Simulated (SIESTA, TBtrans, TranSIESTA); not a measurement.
# Nb chain with one bond drawn out by 2.0 Å: electron transport, part 2 of 2

Wanted: T(E) and the current-voltage curve of Nb chain with one bond drawn out by 2.0 Å. The current runs along the third cell vector; the first and last atoms are layers of the leads.

SIESTA 5.4.2, TranSIESTA 5.4.2 and TBtrans 5.4.2; PBEsol, numerical atomic orbitals (SZP), PseudoDojo norm-conserving files converted to PSML; Green functions with half-infinite leads (the session's first sound run).

So far, transmission at the Fermi level: step 4 (transmission at zero bias, case first run) 0.846; step 6 (bias 0.2 V) 0.844; step 8 (bias 0.4 V) 0.840.

### 9. Self-consistent junction under bias, bias 0.6 V

This step: PBEsol, numerical atomic orbitals (SZP), PseudoDojo norm-conserving files converted to PSML; open system by non-equilibrium Green functions (TranSIESTA 5.4.2).

The bias moves on to 0.6 V from the last converged density.

The input, DEV.fdf:

```
SystemLabel DEV
NumberOfAtoms 12
NumberOfSpecies 1
%block ChemicalSpeciesLabel
  1 41 Nb
%endblock ChemicalSpeciesLabel
LatticeConstant 1.0 Ang
%block LatticeVectors
  9.000000 0.000000 0.000000
  0.000000 9.000000 0.000000
  0.000000 0.000000 30.200000
%endblock LatticeVectors
AtomicCoordinatesFormat Ang
%block AtomicCoordinatesAndAtomicSpecies
  4.500000 4.500000 1.175000 1
  4.500000 4.500000 3.525000 1
  4.500000 4.500000 5.875000 1
  4.500000 4.500000 8.225000 1
  4.500000 4.500000 10.575000 1
  4.500000 4.500000 12.925000 1
  4.500000 4.500000 17.275000 1
  4.500000 4.500000 19.625000 1
  4.500000 4.500000 21.975000 1
  4.500000 4.500000 24.325000 1
  4.500000 4.500000 26.675000 1
  4.500000 4.500000 29.025000 1
%endblock AtomicCoordinatesAndAtomicSpecies
XC.Functional GGA
XC.Authors PBEsol
PAO.BasisSize SZP
PAO.EnergyShift 0.01 Ry
PAO.SplitNorm 0.15
Mesh.Cutoff 300 Ry
ElectronicTemperature 300 K
Spin non-polarized
MaxSCFIterations 120
SCF.MustConverge true
SCF.DM.Tolerance 0.002
SCF.H.Tolerance 0.03 eV
TS.SCF.DM.Tolerance 0.0001
TS.SCF.H.Tolerance 3.675e-04 Ry
SCF.Mixer.Method Pulay
SCF.Mixer.Weight 0.1
SCF.Mixer.History 4
WriteMullikenPop 1
%block kgrid.MonkhorstPack
  1 0 0 0.0
  0 1 0 0.0
  0 0 5 0.0
%endblock kgrid.MonkhorstPack
%block TS.Elecs
  Left
  Right
%endblock TS.Elecs
%block TS.Elec.Left
  HS ELEC.TSHS
  DM-init bulk
  chemical-potential Left
  semi-inf-direction -A3
  electrode-position 1
  bulk true
  Eta 0.0001 eV
  Out-of-core true
  tbt.Out-of-core false
%endblock TS.Elec.Left
%block TS.Elec.Right
  HS ELEC.TSHS
  DM-init bulk
  chemical-potential Right
  semi-inf-direction +A3
  electrode-position end -1
  bulk true
  Eta 0.0001 eV
  Out-of-core true
  tbt.Out-of-core false
%endblock TS.Elec.Right
%block TS.ChemPots
  Left
  Right
%endblock TS.ChemPots
%block TS.ChemPot.Left
  mu V/2
  contour.eq
    begin
      C-Left
      T-Left
    end
%endblock TS.ChemPot.Left
%block TS.Contour.C-Left
  part circle
  from -80.0 eV + V/2 to -10 kT + V/2
  points 40
  method g-legendre
%endblock TS.Contour.C-Left
%block TS.Contour.T-Left
  part tail
  from prev to inf
  points 10
  method g-fermi
%endblock TS.Contour.T-Left
%block TS.ChemPot.Right
  mu -V/2
  contour.eq
    begin
      C-Right
      T-Right
    end
%endblock TS.ChemPot.Right
%block TS.Contour.C-Right
  part circle
  from -80.0 eV - V/2 to -10 kT - V/2
  points 40
  method g-legendre
%endblock TS.Contour.C-Right
%block TS.Contour.T-Right
  part tail
  from prev to inf
  points 10
  method g-fermi
%endblock TS.Contour.T-Right
TS.Elecs.Neglect.Principal true
TS.Contours.Eq.Pole 2.5 eV
%block TS.Contours.nEq
  neq
%endblock TS.Contours.nEq
%block TS.Contour.nEq.neq
  part line
  from -|V|/2 - 5 kT to |V|/2 + 5 kT
  delta 0.02 eV
  method mid-rule
%endblock TS.Contour.nEq.neq
SaveElectrostaticPotential true
DM.UseSaveDM true
SolutionMethod transiesta
TS.Voltage 0.6 eV
TS.SCF.dQ.Converge false
TS.Contours.nEq.Eta 0.005 eV
```

The run is started by

```bash
$ OMP_NUM_THREADS=1 mpirun -n 4 siesta DEV.fdf > main.scf0.6.out
```

The job ended after 22 s (4 MPI ranks of Arm Neoverse V1, shared host; peak memory 1.1 GiB).

The potential energy less that at 0 V, bias 0.6 V oscillates, so the rows of the table below give means over windows of 1 Å about each position, cut where the curve ends. Its maxima inside the range that stand out by 2 % of the span (Å: eV): 8.4: 0.317, 10.5: 0.313, 12.9: 0.344, 18.5: -0.210, 20.6: -0.278, 25.4: -0.288. Its minima: 5.2: 0.283, 9.5: 0.270, 11.7: 0.200, 17.2: -0.342, 19.7: -0.310, 21.9: -0.324.

Electrostatic, mean over the points within 1.5 Å of the atoms' projections. Potential energy less that at 0 V, bias 0.6 V against z; means over each step:

```
z (Å)  potential energy less that at 0 V, bias 0.6 V (eV)
    0                                               0.299
    1                                               0.296
    2                                               0.292
    3                                               0.288
    4                                               0.285
    5                                               0.283
    6                                               0.284
    7                                               0.292
    8                                               0.309
    9                                               0.292
   10                                               0.289
   11                                               0.267
   12                                               0.237
   13                                               0.328
   14                                               0.172
   15                                              3.0e-4
   16                                              -0.152
   17                                              -0.317
   18                                              -0.266
   19                                              -0.253
   20                                              -0.297
   21                                              -0.293
   22                                              -0.319
   23                                              -0.302
   24                                              -0.292
   25                                              -0.288
   26                                              -0.288
   27                                              -0.290
   28                                              -0.294
   29                                              -0.297
   30                                              -0.300
```

The open region is not held to a fixed charge; it ends 0.019 electron over neutrality, which is small.

### 10. Transmission and current under bias, bias 0.6 V

This step: PBEsol, numerical atomic orbitals (SZP), PseudoDojo norm-conserving files converted to PSML; open system by non-equilibrium Green functions (TBtrans 5.4.2).

The input, TBT.fdf:

```
TS.Voltage 0.6 eV
%block TBT.k
  1 0 0 0.0
  0 1 0 0.0
  0 0 1 0.0
%endblock TBT.k
%block TBT.Contour.line
  from -2.0125 eV to 2.0125 eV
  delta 0.025 eV
  method mid-rule
%endblock TBT.Contour.line
TBT.T.Bulk true
TBT.DOS.Gf true
TBT.T.Eig 3
TBT.Elecs.Eta 0.0001 eV
TBT.DOS.A true
TBT.Current.Orb true
%include DEV.fdf
```

The run is started by

```bash
$ OMP_NUM_THREADS=1 mpirun -n 4 tbtrans TBT.fdf > main.tbt0.6.out
```

It took 1.4 s on 4 MPI ranks; peak memory 0.2 GiB.

One spin; bias 0.6 V. Transmission against energy, zero at the mean Fermi level:

| energy (eV) | transmission |
| --- | --- |
| -2.000 | 0.0961 |
| -1.800 | 0.142 |
| -1.600 | 0.217 |
| -1.400 | 0.306 |
| -1.200 | 0.427 |
| -1.000 | 0.593 |
| -0.800 | 0.674 |
| -0.600 | 0.734 |
| -0.400 | 0.778 |
| -0.200 | 0.811 |
| 0.000 | 0.838 |
| 0.200 | 0.864 |
| 0.400 | 0.885 |
| 0.600 | 0.906 |
| 0.800 | 0.927 |
| 1.000 | 0.948 |
| 1.200 | 0.967 |
| 1.400 | 0.982 |
| 1.475 | 0.984 |
| 1.600 | 0.973 |
| 1.800 | 0.964 |
| 2.000 | 0.972 |

The current is 38.9 μA for both spins, so I/V is 0.837 G0. TBtrans prints one spin, half of that.

### 11. Transmission and current under bias, bias 0.8 V

The self-consistent run for this step, of the same form as before, is left out; it ended after 28 cycles with 0.017 electron out of balance.

Edit TBT.fdf of step 10 so:

```diff
@@ -1,2 +1,2 @@
-TS.Voltage 0.6 eV
+TS.Voltage 0.8 eV
 %block TBT.k
```

The run is started by

```bash
$ OMP_NUM_THREADS=1 mpirun -n 4 tbtrans TBT.fdf > main.tbt0.8.out
```

Wall time 1.4 s (4 MPI ranks); peak memory 0.2 GiB.

One spin; bias 0.8 V. Transmission against energy, zero at the mean Fermi level:

```
energy (eV)  transmission
     -2.000        0.0955
     -1.900         0.117
     -1.800         0.149
     -1.700         0.181
     -1.600         0.217
     -1.500         0.258
     -1.400         0.304
     -1.300         0.355
     -1.200         0.413
     -1.100         0.483
     -1.000         0.602
     -0.900         0.640
     -0.800         0.672
     -0.700         0.701
     -0.600         0.728
     -0.500         0.752
     -0.400         0.773
     -0.300         0.792
     -0.200         0.809
     -0.100         0.824
      0.000         0.838
      0.100         0.852
      0.200         0.865
      0.300         0.877
      0.400         0.888
      0.500         0.898
      0.600         0.909
      0.700         0.919
      0.800         0.930
      0.900         0.940
      1.000         0.950
      1.100         0.959
      1.200         0.967
      1.300         0.974
      1.400         0.977
      1.500         0.967
      1.600         0.954
      1.700         0.959
      1.800         0.964
      1.900         0.968
      2.000         0.971
```

The current is 51.8 μA for both spins, so I/V is 0.836 G0. TBtrans prints one spin, half of that.

### 12. The open system under bias, bias 1 V

This step: PBEsol, numerical atomic orbitals (SZP), PseudoDojo norm-conserving files converted to PSML; open system by non-equilibrium Green functions (TranSIESTA 5.4.2).

The bias moves on to 1 V from the last converged density.

Edit DEV.fdf of step 9 so:

```diff
@@ -134,3 +134,3 @@
 SolutionMethod transiesta
-TS.Voltage 0.6 eV
+TS.Voltage 1.0 eV
 TS.SCF.dQ.Converge false
```

The run is started by

```bash
$ OMP_NUM_THREADS=1 mpirun -n 4 siesta DEV.fdf > main.scf1.out
```

Elapsed: 31 s, on 4 MPI ranks; peak memory 1.1 GiB.

The potential energy less that at 0 V, bias 1 V oscillates, so the rows of the table below give means over windows of 1 Å about each position, cut where the curve ends. Its maxima inside the range that stand out by 2 % of the span (Å: eV): 8.4: 0.519, 10.5: 0.522, 12.9: 0.572, 18.5: -0.353, 20.6: -0.469. Its minima: 5.6: 0.466, 9.5: 0.443, 11.7: 0.324, 17.2: -0.567, 19.7: -0.516, 21.9: -0.543.

Electrostatic, mean over the points within 1.5 Å of the atoms' projections. Potential energy less that at 0 V, bias 1 V against z; means over each step:

| z (Å) | potential energy less that at 0 V, bias 1 V (eV) |
| --- | --- |
| 0 | 0.498 |
| 1 | 0.493 |
| 2 | 0.485 |
| 3 | 0.478 |
| 4 | 0.471 |
| 5 | 0.467 |
| 6 | 0.468 |
| 7 | 0.480 |
| 8 | 0.507 |
| 9 | 0.478 |
| 10 | 0.480 |
| 11 | 0.441 |
| 12 | 0.388 |
| 13 | 0.543 |
| 14 | 0.273 |
| 15 | -0.0182 |
| 16 | -0.266 |
| 17 | -0.529 |
| 18 | -0.443 |
| 19 | -0.424 |
| 20 | -0.497 |
| 21 | -0.493 |
| 22 | -0.534 |
| 23 | -0.506 |
| 24 | -0.488 |
| 25 | -0.481 |
| 26 | -0.481 |
| 27 | -0.484 |
| 28 | -0.489 |
| 29 | -0.495 |
| 30 | -0.500 |

The open region is not held to a fixed charge; it ends 0.015 electron over neutrality, which is small.

### 13. Transmission and current under bias, bias 1 V

This step: PBEsol, numerical atomic orbitals (SZP), PseudoDojo norm-conserving files converted to PSML; open system by non-equilibrium Green functions (TBtrans 5.4.2).

Edit TBT.fdf of step 11 so:

```diff
@@ -1,2 +1,2 @@
-TS.Voltage 0.8 eV
+TS.Voltage 1.0 eV
 %block TBT.k
```

The run is started by

```bash
$ OMP_NUM_THREADS=1 mpirun -n 4 tbtrans TBT.fdf > main.tbt1.out
```

Run time: 1.4 s. Hardware: 4 MPI ranks; peak memory 0.2 GiB.

One spin; bias 1 V. Table of transmission by energy, zero at the mean Fermi level:

| energy (eV) | transmission |
| --- | --- |
| -2.000 | 0.0948 |
| -1.800 | 0.150 |
| -1.600 | 0.218 |
| -1.400 | 0.304 |
| -1.200 | 0.405 |
| -1.000 | 0.535 |
| -0.800 | 0.676 |
| -0.600 | 0.722 |
| -0.400 | 0.767 |
| -0.200 | 0.807 |
| 0.000 | 0.839 |
| 0.200 | 0.867 |
| 0.400 | 0.892 |
| 0.600 | 0.913 |
| 0.800 | 0.933 |
| 1.000 | 0.952 |
| 1.200 | 0.966 |
| 1.400 | 0.960 |
| 1.600 | 0.954 |
| 1.800 | 0.963 |
| 2.000 | 0.970 |

The current is 64.6 μA for both spins, so I/V is 0.834 G0. TBtrans prints one spin, half of that. By hand: Landauer's sum over the window from -0.5 to 0.5 eV: T at five even points is 0.745, 0.798, 0.839, 0.873, 0.903, Simpson's rule gives a mean of 0.834, and I ≈ 77.48 µS × 0.834 × 1 V = 64.6 μA, with sharp Fermi edges.

### 14. The series together

Results by setting:

| bias (V) | current (A, both spins) |
| --- | --- |
| 0.2 | 1.31e-5 |
| 0.4 | 2.60e-5 |
| 0.6 | 3.89e-5 |
| 0.8 | 5.18e-5 |
| 1 | 6.46e-5 |

The runs together. Transmission against energy, zero at the mean Fermi level:

```csv
energy (eV),0.2,0.4,0.6,0.8,1
-2.0000,0.0967,0.0965,0.0961,0.0955,0.0948
-1.7500,0.154,0.154,0.161,0.164,0.165
-1.5000,0.260,0.259,0.258,0.258,0.258
-1.2500,0.441,0.434,0.391,0.383,0.378
-1.0000,0.587,0.589,0.593,0.602,0.535
-0.7500,0.698,0.695,0.691,0.687,0.687
-0.5000,0.766,0.763,0.758,0.752,0.745
-0.2500,0.806,0.805,0.803,0.801,0.798
0.0000,0.844,0.840,0.838,0.838,0.839
0.2500,0.866,0.868,0.869,0.871,0.873
0.5000,0.891,0.893,0.895,0.898,0.903
0.7500,0.919,0.920,0.922,0.924,0.928
1.0000,0.946,0.947,0.948,0.950,0.952
1.2500,0.972,0.972,0.972,0.971,0.969
1.4000,0.985,0.984,0.982,0.977,0.960
1.5000,0.992,0.990,0.984,0.967,0.949
1.5750,0.996,0.992,0.979,0.953,0.953
1.6500,0.998,0.988,0.957,0.957,0.957
1.7500,0.993,0.962,0.962,0.962,0.961
2.0000,0.973,0.972,0.972,0.971,0.970
```

### 15. Current against voltage

This step: PBEsol, numerical atomic orbitals (SZP), PseudoDojo norm-conserving files converted to PSML; open system by non-equilibrium Green functions (SIESTA post-processed).

The currents of all voltages are gathered, beside the estimate that a fixed zero-bias T(E) would give.

The current through one cell, both spins by bias:

```csv
bias (V),self-consistent (μA),from the zero-bias transmission (μA)
0.000,0,0
0.200,13.1,13.1
0.400,26.0,26.1
0.600,38.9,39.1
0.800,51.8,52.0
1.000,64.6,64.9
```

### 16. Self-consistent junction, 0 V: circle = 16

This step: PBEsol, numerical atomic orbitals (SZP), PseudoDojo norm-conserving files converted to PSML; open system by non-equilibrium Green functions (TranSIESTA 5.4.2).

Changed here: circle 16. The number of points on the complex contour sets how well the equilibrium density is summed.

Edit DEV.fdf of step 12 so:

```diff
@@ -35,3 +35,3 @@
 Spin non-polarized
-MaxSCFIterations 120
+MaxSCFIterations 200
 SCF.MustConverge true
@@ -40,6 +40,6 @@
 TS.SCF.DM.Tolerance 0.0001
-TS.SCF.H.Tolerance 3.675e-04 Ry
+TS.SCF.H.Tolerance 2.205e-04 Ry
 SCF.Mixer.Method Pulay
 SCF.Mixer.Weight 0.1
-SCF.Mixer.History 4
+SCF.Mixer.History 10
 WriteMullikenPop 1
@@ -91,3 +91,3 @@
   from -80.0 eV + V/2 to -10 kT + V/2
-  points 40
+  points 16
   method g-legendre
@@ -111,3 +111,3 @@
   from -80.0 eV - V/2 to -10 kT - V/2
-  points 40
+  points 16
   method g-legendre
@@ -134,3 +134,3 @@
 SolutionMethod transiesta
-TS.Voltage 1.0 eV
+TS.Voltage 0 eV
 TS.SCF.dQ.Converge false
```

The run is started by

```bash
$ OMP_NUM_THREADS=1 mpirun -n 4 siesta DEV.fdf > main.v0.scf0.out
```

The job ended after 34 s (4 MPI ranks; peak memory 1.1 GiB).

Numbers from this step:

```yaml
excess_charge_of_the_open_region: 0.0206 e
```

The open region is not held to a fixed charge; it ends 0.021 electron over neutrality, which is small. The largest force on an atom between the electrode layers and over 3 Å from them is 2.2 eV/Å, so this geometry lies well off its minimum at this level.

### 17. T(E) at 0 V: circle = 16

This step: PBEsol, numerical atomic orbitals (SZP), PseudoDojo norm-conserving files converted to PSML; open system by non-equilibrium Green functions (TBtrans 5.4.2).

Edit TBT.fdf of step 13 so:

```diff
@@ -1,2 +1,2 @@
-TS.Voltage 1.0 eV
+TS.Voltage 0 eV
 %block TBT.k
```

The run is started by

```bash
$ OMP_NUM_THREADS=1 mpirun -n 4 tbtrans TBT.fdf > main.v0.tbt0.out
```

The job ended after 1.4 s (4 MPI ranks; peak memory 0.21 GiB).

Numbers from this step:

```
transmission at the Fermi level : 0.8455
thermopower                     : -0.9280 μV/K
```

One spin. Transmission against energy, zero at the Fermi level:

```
energy (eV)  transmission
     -2.000        0.0968
     -1.800         0.140
     -1.600         0.202
     -1.400         0.343
     -1.200         0.471
     -1.000         0.587
     -0.800         0.681
     -0.600         0.745
     -0.400         0.785
     -0.200         0.816
      0.000         0.846
      0.200         0.862
      0.400         0.880
      0.600         0.902
      0.800         0.924
      1.000         0.946
      1.200         0.967
      1.400         0.986
      1.600         0.999
      1.700          1.00
      1.800         0.996
      2.000         0.973
```

The conductance is 0.845 G0, within 0.5 % of that of the case first run. The largest eigenchannels at the Fermi level pass 0.80, 0.014 and 0.014. By hand: Mott's formula S = −(π²k²T/3e) d ln T/dE has the factor 7.33 µV/K × eV at 300 K; T(−0.05 eV) = 0.8397 and T(+0.05 eV) = 0.8501 give a slope of 0.123 per eV and S ≈ -0.905 µV/K, against -0.928 from the full integral.

### 18. The I-V curve

This step: PBEsol, numerical atomic orbitals (SZP), PseudoDojo norm-conserving files converted to PSML; open system by non-equilibrium Green functions (SIESTA post-processed).

The run finished with changed settings (circle = 16); it serves as a test.

### 19. What came out

* conductance, first run: 0.845 G₀
* conductance, circle 16, no harm here: 0.845 G₀
* current at 1 V, first run: 64.6 μA

In words: The junction conducts 0.845 G0 at zero bias and carries 64.6 μA at 1 V. In the case first run the junction passes 14 % of what the lead's channels allow. At 1 V the self-consistent current is 1.00 times what the zero-bias transmission gives. The geometry stands as built, unrelaxed; at zero bias the first case bears forces up to 2.2 eV/Å on atoms away from the electrode layers. No spin polarisation was allowed, although thin structures of Nb can carry moments. The leads are evenly spaced chains of single atoms, an idealisation: real ones can dimerise or buckle, and some carry moments. Of the session's 22 records, 6 are not shown: repeated electrode runs and relaxations, cycles of the same form as earlier ones, some side tests of settings, or summaries that rest on unsound runs.

[Logs are printed without paths, hosts, clocks, repeated set-up lines and the standing remarks that a program may print on its own settings, such as how far it seeks lower states.]

[Hosts, paths, dates, database ids (printed as entryN), source tags and the programs' standing remarks are cut or masked in the printed files.]
